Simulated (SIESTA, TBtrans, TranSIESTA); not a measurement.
# 2 layers of 1T-SnSe2 between Ca(111) leads, the lead typed as fcc: electron transport, part 4 of 5

Aim: how much does the transmission of 2 layers of 1T-SnSe2 between Ca(111) leads, the lead typed as fcc hang on the level of theory, and what does each level cost? The current runs along the third cell vector; the first and last atoms are layers of the leads.

SIESTA 5.4.2, TranSIESTA 5.4.2 and TBtrans 5.4.2; PBE, numerical atomic orbitals (DZP), PseudoDojo norm-conserving files converted to PSML; other levels are named step by step (the session's first sound run).

So far, transmission at the Fermi level: step 4 (transmission at zero bias, case PBE, DZP) 0.234; step 6 (case basis TZP) 0.238; step 8 (LDA PseudoDojo norm-conserving, case functional LDA) 0.239.

**9. The junction at zero bias**

This step: PBE, numerical atomic orbitals (DZ), PseudoDojo norm-conserving files converted to PSML; open system by non-equilibrium Green functions (TranSIESTA 5.4.2).

Changed here: basis DZ. A smaller basis is cheaper as a rule and a larger one more complete; the conductance shows what that is worth. The electrode was run again at this level first.

File DEV.fdf:

```
SystemLabel DEV
NumberOfAtoms 18
NumberOfSpecies 3
%block ChemicalSpeciesLabel
  1 20 Ca
  2 34 Se
  3 50 Sn
%endblock ChemicalSpeciesLabel
LatticeConstant 1.0 Ang
%block LatticeVectors
  3.903229 0.000000 0.000000
  1.951615 3.380296 0.000000
  0.000000 0.000000 49.006708
%endblock LatticeVectors
AtomicCoordinatesFormat Ang
%block AtomicCoordinatesAndAtomicSpecies
  0.000000 0.000000 1.593487 1
  1.951615 1.126765 4.780460 1
  3.903229 2.253531 7.967434 1
  0.000000 0.000000 11.154407 1
  1.951615 1.126765 14.341381 1
  3.903229 2.253531 17.528354 1
  0.000000 0.000000 19.828354 2
  1.951615 1.126765 21.428354 3
  3.903229 2.253531 23.028354 2
  0.000000 0.000000 25.978354 2
  1.951615 1.126765 27.578354 3
  3.903229 2.253531 29.178354 2
  0.000000 0.000000 31.478354 1
  1.951615 1.126765 34.665328 1
  3.903229 2.253531 37.852301 1
  0.000000 0.000000 41.039275 1
  1.951615 1.126765 44.226248 1
  3.903229 2.253531 47.413222 1
%endblock AtomicCoordinatesAndAtomicSpecies
XC.Functional GGA
XC.Authors PBE
PAO.BasisSize DZ
PAO.EnergyShift 0.01 Ry
PAO.SplitNorm 0.15
Mesh.Cutoff 300 Ry
ElectronicTemperature 300 K
Spin non-polarized
MaxSCFIterations 200
SCF.MustConverge true
SCF.DM.Tolerance 0.002
SCF.H.Tolerance 0.03 eV
TS.SCF.DM.Tolerance 0.0001
TS.SCF.H.Tolerance 2.205e-04 Ry
SCF.Mixer.Method Pulay
SCF.Mixer.Weight 0.05
SCF.Mixer.History 10
WriteMullikenPop 1
%block kgrid.MonkhorstPack
  8 0 0 0.0
  0 8 0 0.0
  0 0 2 0.0
%endblock kgrid.MonkhorstPack
%block TS.Elecs
  Left
  Right
%endblock TS.Elecs
%block TS.Elec.Left
  HS ELEC.TSHS
  DM-init bulk
  chemical-potential Left
  semi-inf-direction -A3
  electrode-position 1
  bulk true
  Eta 0.0001 eV
  Out-of-core true
  tbt.Out-of-core false
%endblock TS.Elec.Left
%block TS.Elec.Right
  HS ELEC.TSHS
  DM-init bulk
  chemical-potential Right
  semi-inf-direction +A3
  electrode-position end -1
  bulk true
  Eta 0.0001 eV
  Out-of-core true
  tbt.Out-of-core false
%endblock TS.Elec.Right
%block TS.ChemPots
  Left
  Right
%endblock TS.ChemPots
%block TS.ChemPot.Left
  mu V/2
  contour.eq
    begin
      C-Left
      T-Left
    end
%endblock TS.ChemPot.Left
%block TS.Contour.C-Left
  part circle
  from -70.0 eV + V/2 to -10 kT + V/2
  points 40
  method g-legendre
%endblock TS.Contour.C-Left
%block TS.Contour.T-Left
  part tail
  from prev to inf
  points 10
  method g-fermi
%endblock TS.Contour.T-Left
%block TS.ChemPot.Right
  mu -V/2
  contour.eq
    begin
      C-Right
      T-Right
    end
%endblock TS.ChemPot.Right
%block TS.Contour.C-Right
  part circle
  from -70.0 eV - V/2 to -10 kT - V/2
  points 40
  method g-legendre
%endblock TS.Contour.C-Right
%block TS.Contour.T-Right
  part tail
  from prev to inf
  points 10
  method g-fermi
%endblock TS.Contour.T-Right
TS.Elecs.Neglect.Principal true
TS.Contours.Eq.Pole 2.5 eV
%block TS.Contours.nEq
  neq
%endblock TS.Contours.nEq
%block TS.Contour.nEq.neq
  part line
  from -|V|/2 - 5 kT to |V|/2 + 5 kT
  delta 0.02 eV
  method mid-rule
%endblock TS.Contour.nEq.neq
Diag.ParallelOverK true
SaveElectrostaticPotential true
DM.UseSaveDM true
SolutionMethod transiesta
TS.Voltage 0 eV
TS.SCF.dQ.Converge false
TS.Contours.nEq.Eta 0.005 eV
```

The run is started by

```
$ OMP_NUM_THREADS=1 mpirun -n 4 siesta DEV.fdf > dz.scf0.out
```

The program printed:

```text
[...]
initatomlists: Number of atoms, orbitals, and projectors:     18   150   324
siesta: k-grid: Number of k-points = 77
ts: Voltage                                         =    0.0000 Volts
Attempting to read DM, EDM from TSDE file... Failed...
Attempting to read DM from file... Failed...
InitMesh: MESH = 36 x 36 x 512 = 663552
[...]
iscf     Eharris(eV)        E_KS(eV)     FreeEng(eV)     dDmax    Ef(eV) dHmax(eV)
[...]
ts-scf:   15   -32805.924085   -32805.924418   -32805.924418  0.000684  1.565769  0.471072
ts-q:   153.161    31.147    -1.169    31.147    -1.169 -0.301E-01
ts-scf:   16   -32805.913256   -32805.927414   -32805.927414  0.017626  1.565769  0.002434
ts-q:   153.161    31.147    -1.169    31.147    -1.169 -0.302E-01
ts-scf:   17   -32805.927581   -32805.927437   -32805.927437  0.000213  1.565769  0.000988
ts-q:   153.161    31.147    -1.169    31.147    -1.169 -0.302E-01
ts-scf:   18   -32805.927503   -32805.927508   -32805.927508  0.000050  1.565769  0.001209
[...]
SCF Convergence by DM+H criterion
max |DM_out - DM_in|         :     0.0000500855
max |H_out - H_in|      (eV) :     0.0012087449
     Q(TS) - Q(dev)          :    -0.0301678809
SCF cycle converged after 18 iterations
Total charge                  [Q]  :    211.96983
Excess charge                [dQ]  : -3.01679E-02
siesta:         Total =  -30085.052559
siesta:         Fermi =       1.565769
Job completed
```

It took 32 s on 4 MPI ranks of Intel Xeon Platinum 8488C (Sapphire Rapids), shared host; peak memory 0.87 GiB.

The run finished with changed settings (basis = "DZ"); it serves as a test.

At this level the lead has no channel at the Fermi level, though it is a metal at the first level: this basis is too small to describe it, and what T shows is the broadening's floor.

The two runs compared:

| quantity | this run | sound run | difference |
| --- | --- | --- | --- |
| orbitals | 150 | 216 | -66 |
| excess charge of the open region (e) | -0.0302 | -0.00554 | -0.0247 |

One result that differs is the excess charge of the open region, -0.0302 e against -0.00554 e.

**10. Transmission at zero bias**

This step: PBE, numerical atomic orbitals (DZ), PseudoDojo norm-conserving files converted to PSML; open system by non-equilibrium Green functions (TBtrans 5.4.2).

File TBT.fdf:

```
TS.Voltage 0 eV
%block TBT.k
  14 0 0 0.0
  0 14 0 0.0
  0 0 1 0.0
%endblock TBT.k
%block TBT.Contour.line
  from -1.02 eV to 1.02 eV
  delta 0.04 eV
  method mid-rule
%endblock TBT.Contour.line
TBT.T.Bulk true
TBT.DOS.Gf true
TBT.T.Eig 0
TBT.Elecs.Eta 0.0001 eV
%include DEV.fdf
```

The run is started by

```
$ OMP_NUM_THREADS=1 mpirun -n 4 tbtrans TBT.fdf > dz.tbt0.out
```

The program printed:

```text
[set-up: chosen lines alone; mixer, timer, moment and ruler lines and repeats of a warning are left out throughout]
                           *  WELCOME TO TBtrans  *
reinit: Reading from file TBT.fdf
reinit: System Label: DEV
tbt: Number of transport k-points = 100
tbt: Electronic temperature (reference)             =  300.0000 K
tbt: No applied bias
tbt:           >> Electrodes <<
tbt: >> Left
tbt:   Chemical shift                               =    0.000000 eV
tbt:   Electronic temperature                       =  300.000000 K
tbt:   Electrode self-energy imaginary Eta          =  0.1000E-03 eV
tbt: >> Right
tbt:   Chemical shift                               =    0.000000 eV
tbt:   Electronic temperature                       =  300.000000 K
tbt:   Electrode self-energy imaginary Eta          =  0.1000E-03 eV
ts:              >> TBtrans contour <<
 Left principal cell is perfect!
 Right principal cell is perfect!
Region (12): [A]-device
  [ 4 -- 15 ]
  [ 1 -- 3 ]
  [ 4 -- 5 ]
  [ 16 -- 18 ]
  [ 14 -- 15 ]
Region (6): [TRI] device region
tbt: [memory] sum of electrode and sparse: 769.227 kB
tbt: Estimated file size of DEV.TBT.nc: 2.984 MB
[...]
Currents (ensure entire Fermi function window):
Left -> Right, V [V] / I [A]:  0.00000     V /  0.00000     A
Left -> Right, V [V] / P [W]:  0.00000     V /  0.00000     W
```

The job ended after 2.9 s (4 MPI ranks; peak memory 0.19 GiB).

The run finished with changed settings (basis = "DZ"); it serves as a test.

At this level the lead has no channel at the Fermi level, though it is a metal at the first level: this basis is too small to describe it, and what T shows is the broadening's floor.

**11. Self-consistent junction, 0 V, case basis SZP**

This step: PBE, numerical atomic orbitals (SZP), PseudoDojo norm-conserving files converted to PSML; open system by non-equilibrium Green functions (TranSIESTA 5.4.2).

Changed here: basis SZP. A smaller basis is cheaper as a rule and a larger one more complete; the conductance shows what that is worth. The electrode was run again at this level first.

DEV.fdf: that of step 9 with these lines changed.

```diff
@@ -37,3 +37,3 @@
 XC.Authors PBE
-PAO.BasisSize DZ
+PAO.BasisSize SZP
 PAO.EnergyShift 0.01 Ry
```

The run is started by

```
$ OMP_NUM_THREADS=1 mpirun -n 4 siesta DEV.fdf > szp.scf0.out
```

The program printed:

```text
[...]
initatomlists: Number of atoms, orbitals, and projectors:     18   180   324
siesta: k-grid: Number of k-points = 77
ts: Voltage                                         =    0.0000 Volts
Attempting to read DM, EDM from TSDE file... Failed...
Attempting to read DM from file... Failed...
InitMesh: MESH = 36 x 36 x 512 = 663552
[...]
iscf     Eharris(eV)        E_KS(eV)     FreeEng(eV)     dDmax    Ef(eV) dHmax(eV)
[...]
ts-scf:   15   -32769.558841   -32769.559916   -32769.559916  0.000078 -3.413488  0.011996
[...]
ts-scf:   17   -32769.561005   -32769.560496   -32769.560496  0.000044 -3.413488  0.003859
ts-q:   151.668    29.652     0.336    29.652     0.336 -0.698E-02
ts-scf:   18   -32769.559936   -32769.560228   -32769.560228  0.000024 -3.413488  0.001925
[...]
SCF Convergence by DM+H criterion
max |DM_out - DM_in|         :     0.0000237156
max |H_out - H_in|      (eV) :     0.0019252423
     Q(TS) - Q(dev)          :    -0.0069751596
SCF cycle converged after 18 iterations
Total charge                  [Q]  :    211.99302
Excess charge                [dQ]  : -6.97516E-03
siesta:         Total =  -30104.100090
siesta:         Fermi =      -3.413488
Job completed
```

Elapsed: 48 s, on 4 MPI ranks; peak memory 0.96 GiB.

The open region is not held to a fixed charge; it ends 0.0070 electron under neutrality, which is small. The largest force on an atom between the electrode layers and over 3 Å from them is 2.4 eV/Å, so this geometry lies well off its minimum at this level.

**12. Transmission at zero bias, case basis SZP**

This step: PBE, numerical atomic orbitals (SZP), PseudoDojo norm-conserving files converted to PSML; open system by non-equilibrium Green functions (TBtrans 5.4.2).

TBT.fdf is that of step 10.

The run is started by

```
$ OMP_NUM_THREADS=1 mpirun -n 4 tbtrans TBT.fdf > szp.tbt0.out
```

The program printed:

```text
[set-up: chosen lines alone; mixer, timer, moment and ruler lines and repeats of a warning are left out throughout]
                           *  WELCOME TO TBtrans  *
reinit: Reading from file TBT.fdf
reinit: System Label: DEV
tbt: Number of transport k-points = 100
tbt: Electronic temperature (reference)             =  300.0000 K
tbt: No applied bias
tbt:           >> Electrodes <<
tbt: >> Left
tbt:   Chemical shift                               =    0.000000 eV
tbt:   Electronic temperature                       =  300.000000 K
[...]
tbt:   Electronic temperature                       =  300.000000 K
tbt:   Electrode self-energy imaginary Eta          =  0.1000E-03 eV
ts:              >> TBtrans contour <<
 Left principal cell is perfect!
 Right principal cell is perfect!
Region (12): [A]-device
  [ 4 -- 15 ]
  [ 1 -- 3 ]
  [ 4 -- 5 ]
  [ 16 -- 18 ]
  [ 14 -- 15 ]
Region (6): [TRI] device region
tbt: [memory] sum of electrode and sparse: 1.756 MB
tbt: Estimated file size of DEV.TBT.nc: 3.567 MB
[...]
Currents (ensure entire Fermi function window):
Left -> Right, V [V] / I [A]:  0.00000     V /  0.00000     A
Left -> Right, V [V] / P [W]:  0.00000     V /  0.00000     W
```

It took 5.7 s on 4 MPI ranks; peak memory 0.19 GiB.

One spin. Table of transmission by energy, zero at the Fermi level:

| energy (eV) | transmission |
| --- | --- |
| -1.000 | 0.0433 |
| -0.920 | 0.0804 |
| -0.880 | 0.0962 |
| -0.800 | 0.0457 |
| -0.720 | 0.122 |
| -0.640 | 0.128 |
| -0.600 | 0.183 |
| -0.520 | 0.173 |
| -0.440 | 0.162 |
| -0.360 | 0.172 |
| -0.320 | 0.184 |
| -0.240 | 0.255 |
| -0.160 | 0.179 |
| -0.120 | 0.169 |
| -0.040 | 0.253 |
| 0.000 | 0.208 |
| 0.040 | 0.184 |
| 0.120 | 0.204 |
| 0.160 | 0.211 |
| 0.240 | 0.120 |
| 0.320 | 0.109 |
| 0.360 | 0.111 |
| 0.440 | 0.147 |
| 0.520 | 0.203 |
| 0.600 | 0.208 |
| 0.640 | 0.191 |
| 0.720 | 0.171 |
| 0.800 | 0.0882 |
| 0.880 | 0.0554 |
| 0.920 | 0.0503 |
| 1.000 | 0.0261 |

The conductance is 0.209 G0, 7.0 % under that of the case PBE, DZP. Per area that is a resistance of 0.00814 Ω µm², or 6.69 fΩ m² once the contact resistance of the lead's 1.168 channels (thermal mean) is taken off.

**13. The ladder of levels**

This step: transmission of one junction over levels of basis, functional and code, with cost (SIESTA post-processed).

The levels are set side by side. They share one geometry, unless a row names other leads, so they differ by the settings that each row names.

Times from shared hosts; unsound rungs are left out. Ladder, by row:

| level | program | T at E_F, sum over listed spins | conductance (G0) | r.m.s. of T(E) from the first row | core-minutes, all zero-bias steps |
| --- | --- | --- | --- | --- | --- |
| PBE, DZP | TBtrans | 0.2343 | 0.2247 | 0 | 4.79 |
| basis TZP | TBtrans | 0.2375 | 0.2262 | 0.00883 | 6.17 |
| functional LDA | TBtrans | 0.2387 | 0.2344 | 0.01663 | 4.3 |
| basis SZP | TBtrans | 0.208 | 0.2091 | 0.0217 | 3.84 |

1e-10 stands for smaller values and for energies where a level's lead has no channel. Table of transmission by energy, zero at the Fermi level:

| energy (eV) | PBE, DZP | basis TZP | functional LDA | basis SZP |
| --- | --- | --- | --- | --- |
| -1.000 | 0.0540 | 0.0564 | 0.0700 | 0.0433 |
| -0.920 | 0.0942 | 0.0966 | 0.107 | 0.0804 |
| -0.840 | 0.112 | 0.110 | 0.101 | 0.101 |
| -0.760 | 0.109 | 0.109 | 0.0992 | 0.0542 |
| -0.680 | 0.116 | 0.117 | 0.118 | 0.118 |
| -0.600 | 0.164 | 0.165 | 0.189 | 0.183 |
| -0.520 | 0.190 | 0.191 | 0.191 | 0.173 |
| -0.440 | 0.149 | 0.149 | 0.168 | 0.162 |
| -0.360 | 0.210 | 0.210 | 0.203 | 0.172 |
| -0.280 | 0.206 | 0.211 | 0.227 | 0.225 |
| -0.200 | 0.318 | 0.315 | 0.316 | 0.230 |
| -0.120 | 0.182 | 0.177 | 0.200 | 0.169 |
| -0.040 | 0.258 | 0.256 | 0.274 | 0.253 |
| 0.000 | 0.234 | 0.238 | 0.239 | 0.208 |
| 0.040 | 0.206 | 0.210 | 0.210 | 0.184 |
| 0.120 | 0.188 | 0.197 | 0.196 | 0.204 |
| 0.160 | 0.217 | 0.240 | 0.277 | 0.211 |
| 0.200 | 0.207 | 0.226 | 0.242 | 0.192 |
| 0.280 | 0.117 | 0.124 | 0.129 | 0.129 |
| 0.360 | 0.106 | 0.104 | 0.104 | 0.111 |
| 0.440 | 0.119 | 0.119 | 0.120 | 0.147 |
| 0.520 | 0.166 | 0.188 | 0.161 | 0.203 |
| 0.600 | 0.207 | 0.222 | 0.218 | 0.208 |
| 0.680 | 0.174 | 0.171 | 0.172 | 0.175 |
| 0.760 | 0.123 | 0.112 | 0.118 | 0.132 |
| 0.840 | 0.0640 | 0.0611 | 0.0610 | 0.0658 |
| 0.920 | 0.0390 | 0.0364 | 0.0366 | 0.0503 |
| 1.000 | 0.0200 | 0.0201 | 0.0209 | 0.0261 |

**14. The electrode run with other settings**

This step: PBE, numerical atomic orbitals (DZP), PseudoDojo norm-conserving files converted to PSML; periodic bulk run (SIESTA 5.4.2).

System of this step: principal layer of the lead. The cell holds 3 atoms: 3 Ca. Cell: a = 3.903 Å, b = 3.903 Å, c = 9.561 Å, α = 90.0°, β = 90.0°, γ = 60.0°. The structure's axis is c.

File ELEC.fdf:

```
SystemLabel ELEC
NumberOfAtoms 3
NumberOfSpecies 3
%block ChemicalSpeciesLabel
  1 20 Ca
  2 34 Se
  3 50 Sn
%endblock ChemicalSpeciesLabel
LatticeConstant 1.0 Ang
%block LatticeVectors
  3.903229 0.000000 0.000000
  1.951615 3.380296 0.000000
  0.000000 0.000000 9.560920
%endblock LatticeVectors
AtomicCoordinatesFormat Ang
%block AtomicCoordinatesAndAtomicSpecies
  0.000000 0.000000 1.593487 1
  1.951615 1.126765 4.780460 1
  3.903229 2.253531 7.967434 1
%endblock AtomicCoordinatesAndAtomicSpecies
XC.Functional GGA
XC.Authors PBE
PAO.BasisSize DZP
PAO.EnergyShift 0.01 Ry
PAO.SplitNorm 0.3
Mesh.Cutoff 300 Ry
ElectronicTemperature 300 K
Spin non-polarized
MaxSCFIterations 200
SCF.MustConverge true
SCF.DM.Tolerance 0.0001
SCF.H.Tolerance 0.001 eV
SCF.Mixer.Method Pulay
SCF.Mixer.Weight 0.05
SCF.Mixer.History 10
WriteMullikenPop 1
%block kgrid.MonkhorstPack
  8 0 0 0.0
  0 8 0 0.0
  0 0 10 0.0
%endblock kgrid.MonkhorstPack
Diag.ParallelOverK true
TS.HS.Save true
TS.DE.Save true
```

The run is started by

```
$ OMP_NUM_THREADS=1 mpirun -n 4 siesta ELEC.fdf > dzp.v0.lead.out
```

The program printed:

```text
[set-up: chosen lines alone; mixer, timer, moment and ruler lines and repeats of a warning are left out throughout]
                           *  WELCOME TO SIESTA  *
reinit: Reading from file ELEC.fdf
reinit: System Label: ELEC
Semicore shell(s) with  8 electrons included in the valence for Ca
Semicore shell(s) with 10 electrons included in the valence for Se
Semicore shell(s) with 10 electrons included in the valence for Sn
%block PAO.Basis                 # Define Basis set
# WARNING: This information might be incomplete!
Ca                    4                    # Species label, number of l-shells
 n=3   0   1                         # n, l, Nzeta
   3.189
   1.000
 n=4   0   2                         # n, l, Nzeta
   8.412      5.463
   1.000      1.000
 n=3   1   1                         # n, l, Nzeta
   3.626
   1.000
 n=4   1   1                         # n, l, Nzeta
   8.412
   1.000
Se                    4                    # Species label, number of l-shells
 n=4   0   2                         # n, l, Nzeta
   4.566      2.638
   1.000      1.000
 n=4   1   2                         # n, l, Nzeta
   5.831      3.397
   1.000      1.000
 n=3   2   1                         # n, l, Nzeta
   2.360
   1.000
 n=4   2   1                         # n, l, Nzeta
   5.831
   1.000
Sn                    4                    # Species label, number of l-shells
 n=5   0   2                         # n, l, Nzeta
   5.669      3.438
   1.000      1.000
 n=5   1   2                         # n, l, Nzeta
   7.445      4.594
   1.000      1.000
 n=4   2   1                         # n, l, Nzeta
   3.320
   1.000
 n=5   2   1                         # n, l, Nzeta
   7.445
   1.000
%endblock PAO.Basis
siesta: System type = bulk
initatomlists: Number of atoms, orbitals, and projectors:      3    27    54
redata: Spin configuration                          = none
redata: Mesh Cutoff                                 =   300.0000 Ry
redata: Max. number of SCF Iter                     =      200
Total number of electrons:    30.000000
siesta: k-grid: Number of k-points = 360
Attempting to read DM from file... Failed...
InitMesh: MESH = 36 x 36 x 100 = 129600
InitMesh: Mesh cutoff (required, used) =   300.000   302.345 Ry
[...]
iscf     Eharris(eV)        E_KS(eV)     FreeEng(eV)     dDmax    Ef(eV) dHmax(eV)
   scf:    1    -3149.852894    -3156.099761    -3156.104736  0.770832 -3.009723  2.307701
   scf:    2    -3156.140635    -3156.120267    -3156.125248  0.005411 -3.015535  2.163060
   scf:    3    -3156.377030    -3156.262343    -3156.267397  0.071825 -3.098778  0.027344
   scf:    4    -3156.257220    -3156.260018    -3156.265076  0.009375 -3.113228  0.279501
   scf:    5    -3156.264282    -3156.262360    -3156.267412  0.008036 -3.104985  0.006797
   scf:    6    -3156.262362    -3156.262361    -3156.267412  0.000094 -3.105051  0.003493
mix: Pulay -- inversion failed, > SVD [rank/size] 3 / 5
   scf:    7    -3156.262362    -3156.262362    -3156.267413  0.000103 -3.104934  0.000061
   scf:    8    -3156.262362    -3156.262362    -3156.267413  0.000001 -3.104934  0.000053
SCF Convergence by DM+H criterion
max |DM_out - DM_in|         :     0.0000005992
max |H_out - H_in|      (eV) :     0.0000531660
SCF cycle converged after 8 iterations
[...]
siesta: E_KS(eV) =            -3156.2624
[...]
Max    0.000499    constrained
[...]
siesta: Final energy (eV):
siesta:  Band Struct. =    -806.750933
siesta:       Kinetic =    1058.575987
siesta:       Hartree =     788.534894
siesta:         Edftu =       0.000000
siesta:       Eso     =       0.000000
siesta:    Ext. field =       0.000000
siesta:         Exch. =    -551.087949
siesta:         Corr. =     -40.066217
siesta:     Bulk bias =       0.000000
siesta:   Exch.-corr. =    -591.154166
siesta:  Ion-electron =   -2885.866364
siesta:       Ion-ion =   -1526.352713
siesta:       Ekinion =       0.000000
siesta: D3 dispersion =       0.000000
siesta:         Total =   -3156.262362
siesta:         Fermi =      -3.104934
[...]
WARNING: BASIS_ENTHALPY and BASIS_HARRIS_ENTHALPY files are deprecated. They will be removed in future releases.
[...]
Mulliken Atomic Populations:
Atom #   charge [q] valence [e]  Species
     1     0.000005    9.999995  Ca
     2    -0.000009   10.000009  Ca
     3     0.000005    9.999995  Ca
--------------------
 Total    -0.000000
[...]
Job completed
Job completed
```

The job ended after 4.8 s (4 MPI ranks; peak memory 0.76 GiB).

The run finished with changed settings (split = 0.3); it serves as a test.

(Continued in part 5 of 5.)

[Logs are printed without paths, hosts, clocks, repeated set-up lines and the standing remarks that a program may print on its own settings, such as how far it seeks lower states.]

[Hosts, paths, dates, database ids (printed as entryN), source tags and the programs' standing remarks are cut or masked in the printed files.]

[The hand estimate by Mott's formula is printed only where it lies within 25 % of the full integral.]
